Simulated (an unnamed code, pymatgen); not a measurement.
# What does LiCdCl2F look like in a diffractometer?

```cif
data_sample
_cell_length_a 7.42527
_cell_length_b 7.42730
_cell_length_c 4.29896
_cell_angle_alpha 90.0000
_cell_angle_beta 90.0000
_cell_angle_gamma 90.0000
_space_group_name_H-M_alt 'Cmmm'
_space_group_IT_number 65
loop_
_space_group_symop_operation_xyz
  'x,y,z'
  '-x,-y,-z'
  '-x,-y,z'
  'x,y,-z'
  'x,-y,-z'
  '-x,y,z'
  '-x,y,-z'
  'x,-y,z'
  'x+1/2,y+1/2,z'
  '-x+1/2,-y+1/2,-z'
  '-x+1/2,-y+1/2,z'
  'x+1/2,y+1/2,-z'
  'x+1/2,-y+1/2,-z'
  '-x+1/2,y+1/2,z'
  '-x+1/2,y+1/2,-z'
  'x+1/2,-y+1/2,z'
loop_
_atom_site_label
_atom_site_type_symbol
_atom_site_fract_x
_atom_site_fract_y
_atom_site_fract_z
_atom_site_occupancy
  Cd1 Cd 0.500000 0.000000 0.000000 1
  Cl1 Cl 0.250000 0.250000 0.000000 1
  F1 F 0.500000 0.000000 0.500000 1
  Li1 Li 0.000000 0.000000 0.500000 1
```

The structure is made up (other elements in a known structure type) and was relaxed with DFT (PBE) in that symmetry; it need not be stable.

Predict the lines for Cu Kα1 X-rays, λ = 1.54056 Å, 0° to 80° (lines of intensity 0.5 or more), with isotropic B of 0.38 Å² (Cd), 0.42 Å² (Cl), 0.57 Å² (F) and 0.53 Å² (Li).

| 2θ (°) | d (Å) | I | hkl |
| --- | --- | --- | --- |
| 16.870 | 5.2512 | 100.0 | 110 |
| 20.644 | 4.2990 | 50.2 | 001 |
| 23.942 | 3.7136 | 5.5 | 020 |
| 23.949 | 3.7126 | 5.5 | 200 |
| 26.778 | 3.3264 | 38.2 | 111 |
| 34.120 | 2.6256 | 45.0 | 220 |
| 38.291 | 2.3487 | 12.1 | 130 |
| 38.299 | 2.3481 | 12.1 | 310 |
| 40.213 | 2.2407 | 32.1 | 221 |
| 41.999 | 2.1495 | 11.9 | 002 |
| 43.890 | 2.0611 | 9.9 | 131 |
| 43.898 | 2.0608 | 9.9 | 311 |
| 45.563 | 1.9893 | 14.1 | 112 |
| 48.920 | 1.8603 | 1.7 | 022 |
| 48.923 | 1.8602 | 1.7 | 202 |
| 49.018 | 1.8568 | 7.2 | 040 |
| 49.032 | 1.8563 | 7.2 | 400 |
| 52.216 | 1.7504 | 4.5 | 330 |
| 53.729 | 1.7046 | 6.4 | 041 |
| 53.742 | 1.7042 | 6.3 | 401 |
| 55.178 | 1.6632 | 19.2 | 222 |
| 55.269 | 1.6607 | 1.2 | 240 |
| 55.279 | 1.6604 | 1.2 | 420 |
| 56.737 | 1.6212 | 4.5 | 331 |
| 58.127 | 1.5857 | 6.2 | 132 |
| 58.133 | 1.5855 | 6.2 | 312 |
| 63.852 | 1.4566 | 2.3 | 150 |
| 63.870 | 1.4562 | 2.3 | 510 |
| 65.032 | 1.4330 | 1.7 | 003 |
| 66.485 | 1.4051 | 5.1 | 042 |
| 66.497 | 1.4049 | 5.1 | 402 |
| 67.723 | 1.3824 | 2.6 | 113 |
| 67.884 | 1.3796 | 2.6 | 151 |
| 67.901 | 1.3792 | 2.6 | 511 |
| 69.154 | 1.3573 | 3.5 | 332 |
| 71.767 | 1.3142 | 1.0 | 242 |
| 71.775 | 1.3140 | 1.0 | 422 |
| 71.853 | 1.3128 | 3.9 | 440 |
| 74.424 | 1.2737 | 1.4 | 350 |
| 74.435 | 1.2735 | 1.4 | 530 |
| 75.524 | 1.2578 | 4.3 | 223 |
| 75.686 | 1.2556 | 4.3 | 441 |
| 78.054 | 1.2233 | 1.7 | 133 |
| 78.060 | 1.2232 | 1.7 | 313 |
| 78.211 | 1.2212 | 1.7 | 351 |
| 78.222 | 1.2211 | 1.7 | 531 |
| 79.405 | 1.2058 | 2.2 | 152 |
| 79.422 | 1.2056 | 2.2 | 512 |

The strongest lines are 110 at 16.87°, 001 at 20.64° and 220 at 34.12°. Calculated with pymatgen: kinematic powder X-ray diffraction, neutral independent atoms without anomalous dispersion, Lorentz-polarisation factor of an unpolarised beam without monochromator.

Intensity goes as |F|² × multiplicity × Lorentz-polarisation factor, with F = Σ f exp(−B s²) × Σ exp 2πi(hx + ky + lz) over the elements, s = sin θ/λ (f in electrons):

| hkl | s (Å⁻¹) | Cd: f·T × phase sum | Cl: f·T × phase sum | F: f·T × phase sum | Li: f·T × phase sum | abs F | m | LP | I |
| --- | --- | --- | --- | --- | --- | --- | --- | --- | --- |
| 110 | 0.095 | 44.89 × (-2.00) | 15.32 × (0.00) | 8.31 × (-2.00) | 2.25 × (2.00) | 101.9 | 4 | 90.0 | 100.0 |
| 111 | 0.150 | 41.55 × (-2.00) | 13.46 × (0.00) | 7.45 × (2.00) | 1.88 × (-2.00) | 72.0 | 8 | 34.4 | 38.2 |
| 311 | 0.243 | 35.62 × (-2.00) | 10.55 × (0.00) | 5.77 × (2.00) | 1.58 × (-2.00) | 62.9 | 8 | 11.7 | 9.9 |

For 110, |F| is 59 % of what all atoms in phase would give; for 311 it is 49 %.

Wall times of the underlying runs (LiCdCl2F), all on 4 threads of Intel Xeon Platinum 8488C (Sapphire Rapids), shared host:

| program | run | level | atoms | k-mesh | cutoff | wall time |
| --- | --- | --- | --- | --- | --- | --- |
| pymatgen | X-ray powder pattern | – | – | – | – | 1.4 s |
| unnamed code | cell relaxation | PBE | 5 | 6×6×6 | 420 eV | 27 s |

[Logs are printed without paths, hosts, clocks, repeated set-up lines and the standing remarks that a program may print on its own settings, such as how far it seeks lower states.]

[A formula made up here can match a known compound.]
